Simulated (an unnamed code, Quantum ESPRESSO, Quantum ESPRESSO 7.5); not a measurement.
# Band line-up of the CdTe/InSb(110) superlattice, 5 + 5 layers, a = 6.497 Å

Aim: valence and conduction offsets of the CdTe/InSb(110) superlattice, 5 + 5 layers, a = 6.497 Å from the line-up of mean potentials.

Program: Quantum ESPRESSO 7.5. Level of theory: plane-wave DFT, LDA, GBRV ultrasoft pseudopotentials (cross-check by the unnamed code with PAW datasets). Results are calculated unless marked as measured.

## 1. Starting point

The cell holds 20 atoms: 5 Cd, 5 Te, 5 In and 5 Sb. Its edges and angles: a = 6.497 Å, b = 4.594 Å, c = 22.970 Å, α = 90.0°, β = 90.0°, γ = 90.0°. Regions: CdTe, 10 atoms (5 Cd and 5 Te); InSb, 10 atoms (5 In and 5 Sb). The structure's axis is c.

## 2. The superlattice in the unnamed code, atoms held

The atoms stay on the ideal cubic sites, so that each half of the superlattice is the very crystal whose bulk edges are computed below.

Contents of input.yaml:

```yaml
crystal:
  lattice:
    - [6.497, 0.0, 0.0]
    - [0.0, 4.5940727574, 0.0]
    - [0.0, 0.0, 22.9703637868]
  atoms:
    - { symbol: Cd, position: [0.0, 0.0, 0.0] }
    - { symbol: Te, position: [0.25, 0.5, 0.0] }
    - { symbol: Cd, position: [0.5, 0.5, 0.1] }
    - { symbol: Te, position: [0.75, 0.0, 0.1] }
    - { symbol: Cd, position: [0.0, 0.0, 0.2] }
    - { symbol: Te, position: [0.25, 0.5, 0.2] }
    - { symbol: Cd, position: [0.5, 0.5, 0.3] }
    - { symbol: Te, position: [0.75, 0.0, 0.3] }
    - { symbol: Cd, position: [0.0, 0.0, 0.4] }
    - { symbol: Te, position: [0.25, 0.5, 0.4] }
    - { symbol: In, position: [0.5, 0.5, 0.5] }
    - { symbol: Sb, position: [0.75, 0.0, 0.5] }
    - { symbol: In, position: [0.0, 0.0, 0.6] }
    - { symbol: Sb, position: [0.25, 0.5, 0.6] }
    - { symbol: In, position: [0.5, 0.5, 0.7] }
    - { symbol: Sb, position: [0.75, 0.0, 0.7] }
    - { symbol: In, position: [0.0, 0.0, 0.8] }
    - { symbol: Sb, position: [0.25, 0.5, 0.8] }
    - { symbol: In, position: [0.5, 0.5, 0.9] }
    - { symbol: Sb, position: [0.75, 0.0, 0.9] }
kpoints:
  mp_grid: { grid: [6, 8, 1] }
hamiltonian:
  xc: lda
scf:
  occupations: { method: fermi_dirac, width: 0.02 }
  convergence: { dr2_threshold: 1.0e-08 }
output:
  eigenvalues: true
  write_potential: true
  write_density: true
  volumetric_format: npy
checkpoint:
  write: relax.run
  compress: false
  write_wavefunctions: false
```

Command:

```
$ dft run input.yaml --threads 4 --pin off --max-ram 16384MiB --backend cpu --events-out ev --progress --plain --runs-dir out
```

Numbers of over 12 decimals in the logs are rounded to 6 here.

Output:

```text
Engine: dft, aarch64-unknown-linux-gnu
Pseudopotentials: kind: paw
Pseudopotential: Cd, paw, valence charge 20, recommended cutoff 420 eV (normal), Cd.paw
Pseudopotential: Te, paw, valence charge 16, recommended cutoff 420 eV (normal), Te.paw
Pseudopotential: In, paw, valence charge 13, recommended cutoff 420 eV (normal), In.paw
Pseudopotential: Sb, paw, valence charge 15, recommended cutoff 420 eV (normal), Sb.paw
Functional definition: SPW92
  exchange = slater_x
  correlation = pw_c
Crystal: 20 atoms, lattice volume = 685.612 Å³
Basis set: ecut = 420 eV, 13387 PW (Γ)
Bands: 192, of which v1, the nominal top of the filled ones, is band 160 counted from 1 (159 counted from 0)
Symmetry: 4 space group operations
Space group: Pmm2 (ITA 25), of the structure as read, at distance tolerance 8.8e-5 Å
k-points: 20 of 48 (time reversal used)
Non-local potential: Cd, projectors of the file, l = 0: 3, l = 1: 2, l = 2: 2, l = 3: 1
Non-local potential: Te, projectors of the file, l = 0: 2, l = 1: 2, l = 2: 2, l = 3: 2
Non-local potential: In, projectors of the file, l = 0: 2, l = 1: 2, l = 2: 2, l = 3: 2
Non-local potential: Sb, projectors of the file, l = 0: 2, l = 1: 2, l = 2: 2, l = 3: 2
PAW form: soft (Blöchl's): semilocal exchange-correlation on the pseudo side does not see the compensation charge
PAW frozen core: Cd, regenerated for the run's functional, and the local potential with it (the file was generated under x = pbe(κ = 0.804, μ = 0.219515), c = pbe(β = 0.066725))
PAW frozen core: Te, regenerated for the run's functional, and the local potential with it (the file was generated under x = pbe(κ = 0.804, μ = 0.219515), c = pbe(β = 0.066725))
PAW frozen core: In, regenerated for the run's functional, and the local potential with it (the file was generated under x = pbe(κ = 0.804, μ = 0.219515), c = pbe(β = 0.066725))
PAW frozen core: Sb, regenerated for the run's functional, and the local potential with it (the file was generated under x = pbe(κ = 0.804, μ = 0.219515), c = pbe(β = 0.066725))
PAW one-centre angular grid: Cd, 590 points (default); XC on 64 Gauss nodes
PAW one-centre angular grid: Te, 590 points (default); XC on 64 Gauss nodes
PAW one-centre angular grid: In, 590 points (default); XC on 64 Gauss nodes
PAW one-centre angular grid: Sb, 590 points (default); XC on 64 Gauss nodes
Initial density: superposition of atomic densities (neutral atoms: chi_scale 0, normalization atom), corrected by the library's trained network
Initial wavefunctions: pseudopotential atomic-orbital guess
Functional: x = slater, c = lda
SCF iter   1: F=—  HF=-133694.578796 eV  |F-HF|=—  |Δ(HF+E_count)|=         —  Δρ=6.84e-3  dr2=2.25e-1  ethr=1.77e-3  ⟨swp⟩=6.1  Hψ=13800  notcnv=0  defer=142
preconditioner: auto → Resta (q_TF=auto, 2.403 Å⁻¹)  ε∞=3.5  [insulator: Δε(μ)=0.121 eV  Ē_g=11.978 eV  σ=0.020 eV  W_gap=0.91  n_scr=166 (ndim 8)  ℏωp=19.0 eV  f_vac=0.153  D(μ)=0.20/eV (n_scr^D=0)  ε∞_Penn≈3.5]
SCF iter   2: F=—  HF=-133694.514417 eV  |F-HF|=—  |Δ(HF+E_count)|=   6.44e-2  Δρ=2.81e-3  dr2=3.94e-2  ethr=7.03e-5  ⟨swp⟩=2.1  Hψ=6340  notcnv=0  defer=513
SCF iter   3: F=—  HF=-133694.507009 eV  |F-HF|=—  |Δ(HF+E_count)|=   7.41e-3  Δρ=6.51e-4  dr2=2.81e-3  ethr=1.23e-5  ⟨swp⟩=2.8  Hψ=5997  notcnv=0  defer=513
SCF iter   4: F=—  HF=-133694.507095 eV  |F-HF|=—  |Δ(HF+E_count)|=   8.54e-5  Δρ=2.05e-4  dr2=6.04e-4  ethr=8.77e-7  ⟨swp⟩=2.0  Hψ=4504  notcnv=0  defer=513
SCF iter   5: F=—  HF=-133694.507131 eV  |F-HF|=—  |Δ(HF+E_count)|=   3.60e-5  Δρ=6.97e-5  dr2=2.52e-4  ethr=1.89e-7  ⟨swp⟩=2.0  Hψ=4120  notcnv=0  defer=513
SCF iter   6: F=—  HF=-133694.507175 eV  |F-HF|=—  |Δ(HF+E_count)|=   4.46e-5  Δρ=3.94e-5  dr2=4.40e-5  ethr=7.88e-8  ⟨swp⟩=2.0  Hψ=3773  notcnv=0  defer=513
SCF iter   7: F=—  HF=-133694.507164 eV  |F-HF|=—  |Δ(HF+E_count)|=   1.17e-5  Δρ=1.37e-5  dr2=3.22e-6  ethr=1.38e-8  ⟨swp⟩=2.0  Hψ=4036  notcnv=0  defer=513
SCF iter   8: F=—  HF=-133694.507127 eV  |F-HF|=—  |Δ(HF+E_count)|=   3.66e-5  Δρ=4.60e-6  dr2=4.62e-7  ethr=1.00e-9  ⟨swp⟩=2.0  Hψ=5028  notcnv=0  defer=513
SCF iter   9: F=-133694.507127 eV  HF=-133694.507127 eV  |F-HF|=5.18e-9  |Δ(HF+E_count)|=   7.54e-9  Δρ=9.58e-7  dr2=8.59e-9  ethr=3.13e-12  ⟨swp⟩=9.8  Hψ=19641  notcnv=0
SCF 1 converged in 9 iterations: F = -133694.507127 eV  dr2 = 8.59e-9
  greatest PAW one-centre occupation: 1.000 electrons in one spin orbital (limit 2), on the Cd atom at site 8 (counted from 0), in its partial waves of l = 0
SCF converged after 9 iterations
Free energy (F): -133694.507127 eV
Harris-Foulkes:  -133694.507127 eV  (|F-HF|=5.18e-9)
Internal energy: -133694.506729 eV  (E = F + TS)
E sigma→0 (E₀):  -133694.506928 eV
Entropy (-TS):   -0.000398 eV (-0.020 meV/atom)
Fermi energy:    7.190734 eV
--- Per-component energies (eV) ---
  E_band       = -5384.446598
  E_kinetic    = 5696.566975
  E_local      = -48202.595611  (includes V_loc(G=0)·N_el)
  E_nonlocal   = 2365.398681
  E_hartree    = 23000.868590
  E_xc         = -3250.918096
  E_vxc        = -2619.987774  (∫ρ·V_xc dr)
  E_paw        = -84503.893797  (= ΣΔE_a)
  E_vpaw       = -8625.563853  (= ΣTr[D̂ρ^β])
  E_aug_tail   = -0.000798  (compensation charges beyond the density's cutoff)
  E_ewald      = -28811.375622
  E_core_change = 11.442950  (= ΣΔE_core)
  E_smearing   = -0.000398  (= −TS)
  E_closure    = 0.000000  (closes the sum)
  Σ components = -133694.507127   (vs F -133694.507127, Δ=0.00e0)
--- Band table (eV; the first three rows and the last of 20) ---
  k-point 0: bands = [... 156 lower, 6.9481, 7.0037, 7.0757, 7.1331, 7.2460, 8.5060, 8.5240, 8.6869, ... 28 higher]
  k-point 1: bands = [... 156 lower, 6.3837, 6.4365, 6.8532, 7.0588, 8.0328, 8.9223, 9.0025, 9.0245, ... 28 higher]
  k-point 2: bands = [... 156 lower, 5.9661, 5.9833, 6.2281, 6.8951, 8.6045, 8.9585, 9.0877, 9.1804, ... 28 higher]
  k-point 19: bands = [... 156 lower, 5.9762, 6.1373, 6.2834, 6.4317, 7.8046, 8.1178, 9.0746, 9.2050, ... 28 higher]
```

Run time: 1.9 min. Hardware: 4 threads of Arm Neoverse V1, shared host; peak memory 3.6 GiB.

Numbers from this step:

| Property | Result |
| --- | --- |
| free energy | -133694.5071 eV |
| energy at zero smearing | -133694.5069 eV |
| Fermi energy | 7.191 eV |
| gap by band count | 0.1130 eV |
| symmetry operations | 4 |

## 3. Ground state of bulk CdTe

Each bulk is run alone at the common lattice constant, to place its band edges against its own mean potential.

Level of this step: plane-wave DFT, LDA, GBRV ultrasoft pseudopotentials (Quantum ESPRESSO 7.5).

System of this step: CdTe, zinc blende at a = 6.497 Å. Symmetry: F-43m, No. 216, cubic system. Conventional cell: a = 6.497 Å, b = 6.497 Å, c = 6.497 Å, α = 90.00°, β = 90.00°, γ = 90.00°. Nearest to Cd lie 4 Te at 2.81 Å. Nearest to Te lie 4 Cd at 2.81 Å. Farther neighbours and most contacts between anions are not listed.

Contents of a.in:

```
&control
  prefix = 'a'
  outdir = './out'
  pseudo_dir = './pseudo'
  calculation = 'scf'
  tprnfor = .true.
/
&system
  ibrav = 0
  nat = 4
  ntyp = 2
  ecutwfc = 40
  ecutrho = 200
  occupations = 'smearing'
  smearing = 'fd'
  degauss = 0.002
/
&electrons
  conv_thr = 1e-07
  mixing_beta = 0.5
  electron_maxstep = 120
/
ATOMIC_SPECIES
  Cd  112.4140  cd_lda_v1.uspp.F.UPF
  Te  127.6000  te_lda_v1.uspp.F.UPF
CELL_PARAMETERS angstrom
  6.49700000000000 0.00000000000000 0.00000000000000
  0.00000000000000 4.59407275736900 0.00000000000000
  0.00000000000000 0.00000000000000 4.59407275736900
ATOMIC_POSITIONS crystal
  Cd  0.000000000000 0.000000000000 0.000000000000
  Te  0.250000000000 0.500000000000 0.000000000000
  Cd  0.500000000000 0.500000000000 0.500000000000
  Te  0.750000000000 0.000000000000 0.500000000000
K_POINTS automatic
  6 8 8 0 0 0
```

Command:

```
$ OMP_NUM_THREADS=1 mpirun -n 4 pw.x -nk 4 -in a.in > a.out
```

Output:

```text
Program PWSCF v.7.5 starts
[citation notice left out]

     Parallel version (MPI & OpenMP), running on       4 processor cores
     Number of MPI processes:                 4
     Threads/MPI process:                     1

     MPI processes distributed on     1 nodes
[...]
Current dimensions of program PWSCF are:
     Max number of different atomic species (ntypx) = 10
     Max number of k-points (npk) =  40000
     Max angular momentum in pseudopotentials (lmaxx) =  4
     Found identity + ( -0.5000 -0.5000 -0.5000) symmetry
     This is a supercell, fractional translations are disabled
     Message from routine setup:
     using ibrav=0 with symmetry is DISCOURAGED, use correct ibrav instead

     K-points division:     npool     =       4
     Subspace diagonalization in iterative solution of the eigenvalue problem:
     a serial algorithm will be used

     G-vector sticks info
     --------------------
     sticks:   dense  smooth     PW     G-vecs:    dense   smooth      PW
     Sum        1693    1355    409                44287    31469    5175

     Using Slab Decomposition

     bravais-lattice index     =            0
     lattice parameter (alat)  =      12.2776  a.u.
     unit-cell volume          =     925.3482 (a.u.)^3
     number of atoms/cell      =            4
     number of atomic types    =            2
     number of electrons       =        36.00
     number of Kohn-Sham states=           22
     kinetic-energy cutoff     =      40.0000  Ry
     charge density cutoff     =     200.0000  Ry
     scf convergence threshold =      1.0E-07
     mixing beta               =       0.5000
     number of iterations used =            8  plain     mixing
     Exchange-correlation= SLA  PZ   NOGX NOGC
                           (   1   1   0   0   0   0   0)

     celldm(1)=  12.277551  celldm(2)=   0.000000  celldm(3)=   0.000000
     celldm(4)=   0.000000  celldm(5)=   0.000000  celldm(6)=   0.000000

     crystal axes: (cart. coord. in units of alat)
               a(1) = (   1.000000   0.000000   0.000000 )
               a(2) = (   0.000000   0.707107   0.000000 )
               a(3) = (   0.000000   0.000000   0.707107 )

     reciprocal axes: (cart. coord. in units 2 pi/alat)
               b(1) = (  1.000000  0.000000  0.000000 )
               b(2) = (  0.000000  1.414214  0.000000 )
               b(3) = (  0.000000  0.000000  1.414214 )

     PseudoPot. # 1 for Cd read from file:
     ./pseudo/cd_lda_v1.uspp.F.UPF
     Pseudo is Ultrasoft + core correction, Zval = 12.0
     Generated by new atomic code, or converted to UPF format
     Using radial grid of  889 points,  6 beta functions with:
                l(1) =   0
                l(2) =   0
                l(3) =   1
                l(4) =   1
                l(5) =   2
                l(6) =   2
     Q(r) pseudized with  6 coefficients,  rinner =    1.000   1.000   1.000
                                                       1.000   1.000

     PseudoPot. # 2 for Te read from file:
     ./pseudo/te_lda_v1.uspp.F.UPF
     Pseudo is Ultrasoft + core correction, Zval =  6.0
     Generated by new atomic code, or converted to UPF format
     Using radial grid of  891 points,  5 beta functions with:
                l(1) =   0
                l(2) =   0
                l(3) =   1
                l(4) =   1
                l(5) =   2
     Q(r) pseudized with  6 coefficients,  rinner =    1.800   1.800   1.800
                                                       1.800   1.800

     atomic species   valence    mass     pseudopotential
     Cd               12.00   112.41400     Cd( 1.00)
     Te                6.00   127.60000     Te( 1.00)

      8 Sym. Ops. (no inversion) found

   Cartesian axes

     site n.     atom                  positions (alat units)
         1        Cd     tau(   1) = (   0.0000000   0.0000000   0.0000000  )
         2        Te     tau(   2) = (   0.2500000   0.3535534   0.0000000  )
         3        Cd     tau(   3) = (   0.5000000   0.3535534   0.3535534  )
         4        Te     tau(   4) = (   0.7500000   0.0000000   0.3535534  )

     number of k points=    60  Fermi-Dirac smearing, width (Ry)=  0.0020
                       cart. coord. in units 2pi/alat
        k(    1) = (   0.0000000   0.0000000   0.0000000), wk =   0.0052083
        k(    2) = (   0.0000000   0.0000000   0.1767767), wk =   0.0208333
        k(    3) = (   0.0000000   0.0000000   0.3535534), wk =   0.0208333
        k(    4) = (   0.0000000   0.0000000   0.5303301), wk =   0.0208333
        k(    5) = (   0.0000000   0.0000000  -0.7071068), wk =   0.0104167
        k(    6) = (   0.0000000   0.1767767   0.1767767), wk =   0.0208333
        k(    7) = (   0.0000000   0.1767767   0.3535534), wk =   0.0416667
        k(    8) = (   0.0000000   0.1767767   0.5303301), wk =   0.0416667
        k(    9) = (   0.0000000   0.1767767  -0.7071068), wk =   0.0208333
        k(   10) = (   0.0000000   0.3535534   0.3535534), wk =   0.0208333
[...]
k(   60) = (  -0.5000000  -0.7071068  -0.7071068), wk =   0.0052083

     Dense  grid:    44287 G-vectors     FFT dimensions: (  60,  40,  40)

     Smooth grid:    31469 G-vectors     FFT dimensions: (  50,  36,  36)

     Initial potential from superposition of free atoms

     starting charge      34.9996, renormalised to      36.0000

     negative rho (up, down):  3.830E-02 0.000E+00
     Starting wfcs are   26 randomized atomic wfcs

     Self-consistent Calculation

     iteration #  1     ecut=    40.00 Ry     beta= 0.50
     Davidson diagonalization with overlap
     ethr =  1.00E-02,  avg # of iterations =  2.6

     Threshold (ethr) on eigenvalues was too large:
     Diagonalizing with lowered threshold

     Davidson diagonalization with overlap
     ethr =  4.30E-04,  avg # of iterations =  2.0

     negative rho (up, down):  3.718E-02 0.000E+00

     total energy              =    -282.17415283 Ry
     estimated scf accuracy    <       0.16071198 Ry

     iteration #  2     ecut=    40.00 Ry     beta= 0.50
[...]
negative rho (up, down):  3.769E-02 0.000E+00

[...]
total energy              =    -282.22257687 Ry
     estimated scf accuracy    <       0.01288204 Ry

     iteration #  3     ecut=    40.00 Ry     beta= 0.50
[...]
negative rho (up, down):  3.806E-02 0.000E+00

[...]
total energy              =    -282.22332836 Ry
     estimated scf accuracy    <       0.00158818 Ry

     iteration #  4     ecut=    40.00 Ry     beta= 0.50
[...]
negative rho (up, down):  3.801E-02 0.000E+00

[...]
total energy              =    -282.22349790 Ry
     estimated scf accuracy    <       0.00041989 Ry

     iteration #  5     ecut=    40.00 Ry     beta= 0.50
[...]
negative rho (up, down):  3.807E-02 0.000E+00

[...]
total energy              =    -282.22370215 Ry
     estimated scf accuracy    <       0.00018189 Ry

     iteration #  6     ecut=    40.00 Ry     beta= 0.50
[...]
negative rho (up, down):  3.814E-02 0.000E+00

[...]
total energy              =    -282.22374355 Ry
     estimated scf accuracy    <       0.00000263 Ry

     iteration #  7     ecut=    40.00 Ry     beta= 0.50
[...]
negative rho (up, down):  3.813E-02 0.000E+00

[...]
total energy              =    -282.22375074 Ry
     estimated scf accuracy    <       0.00000032 Ry

     iteration #  8     ecut=    40.00 Ry     beta= 0.50
[...]
negative rho (up, down):  3.814E-02 0.000E+00

[...]
End of self-consistent calculation

          k = 0.0000 0.0000 0.0000 (  3953 PWs)   bands (ev):

    -6.5037  -5.9702  -3.4552  -3.4552  -3.4552  -3.3011  -3.2894  -3.2894
    -3.1954  -3.1954  -3.1578  -2.7374   0.3843   2.8748   2.8748   4.7505
     4.7507   4.7507   5.2319   7.1894   7.2647   9.2252

          k = 0.0000 0.0000 0.1768 (  3965 PWs)   bands (ev):

    -6.4636  -5.9713  -3.4489  -3.4445  -3.4283  -3.3181  -3.2960  -3.2714
    -3.1975  -3.1941  -3.1633  -2.7138   0.4127   2.5807   2.9583   3.7680
     4.5343   4.7059   6.0693   7.2958   7.8410   9.0836

          k = 0.0000 0.0000 0.3536 (  3925 PWs)   bands (ev):

    -6.3571  -5.9819  -3.4313  -3.4190  -3.3408  -3.3404  -3.3146  -3.2411
    -3.2020  -3.1884  -3.1765  -2.6880   0.4779   2.1736   2.6302   3.1945
     3.9600   4.5596   6.8368   7.4861   9.0725   9.1137

          k = 0.0000 0.0000 0.5303 (  3946 PWs)   bands (ev):

    -6.2213  -6.0194  -3.4052  -3.3925  -3.3587  -3.3423  -3.2182  -3.2133
    -3.2046  -3.1911  -3.1406  -2.7542   0.6062   1.6657   2.1669   3.2349
     3.5420   4.2961   7.3893   7.7016   9.4633   9.7775

          k = 0.0000 0.0000-0.7071 (  3942 PWs)   bands (ev):

    -6.0995  -6.0995  -3.3742  -3.3740  -3.3733  -3.3732  -3.2014  -3.2012
    -3.2008  -3.2006  -2.9393  -2.9393   0.9731   0.9732   2.5781   2.5782
     3.9355   3.9355   7.7169   7.7170   9.7945   9.7945

          k = 0.0000 0.1768 0.1768 (  3973 PWs)   bands (ev):

    -6.4250  -5.9709  -3.4333  -3.4333  -3.4119  -3.3179  -3.3122  -3.2566
    -3.2020  -3.1899  -3.1690  -2.6935   0.4371   2.6371   2.6882   3.4092
     4.3701   4.3703   6.6010   7.9054   7.9095   8.5996

[...]
the Fermi energy is     5.0095 ev

!    total energy              =    -282.22375085 Ry
     estimated scf accuracy    <       0.00000006 Ry
     smearing contrib. (-TS)   =      -0.00000006 Ry
     internal energy E=F+TS    =    -282.22375079 Ry

     The total energy is F=E-TS. E is the sum of the following terms:
     one-electron contribution =     -93.78098884 Ry
     hartree contribution      =      71.55463036 Ry
     xc contribution           =    -106.74956929 Ry
     ewald contribution        =    -153.24782302 Ry

     convergence has been achieved in   8 iterations

     negative rho (up, down):  3.814E-02 0.000E+00

     Forces acting on atoms (cartesian axes, Ry/au):

     atom    1 type  1   force =     0.00000000    0.00000000    0.00000000
     atom    2 type  2   force =     0.00000173    0.00000000    0.00000000
     atom    3 type  1   force =     0.00000000    0.00000000    0.00000000
     atom    4 type  2   force =    -0.00000173    0.00000000    0.00000000

     Total force =     0.000002     Total SCF correction =     0.000050
     SCF correction compared to forces is large: reduce conv_thr to get better values

[...]
=------------------------------------------------------------------------------=
   JOB DONE.
=------------------------------------------------------------------------------=
```

This step gave:

```
free energy  : -3839.8497 eV
Fermi energy : 5.010 eV
```

The run needed 8 iterations to bring the estimated error under 1e-07 Ry.

[end of part 1 of 7]

[Logs are printed without paths, hosts, clocks, repeated set-up lines and the standing remarks that a program may print on its own settings, such as how far it seeks lower states.]

[Hosts, paths, dates, database ids (printed as entryN), source tags and the programs' standing remarks are cut or masked in the printed files.]

[Maps of the electrostatic potential energy from the unnamed code leave out the sawtooth potential of an applied field or a dipole correction, so their vacuum need not be flat; planar profiles and work functions include it.]
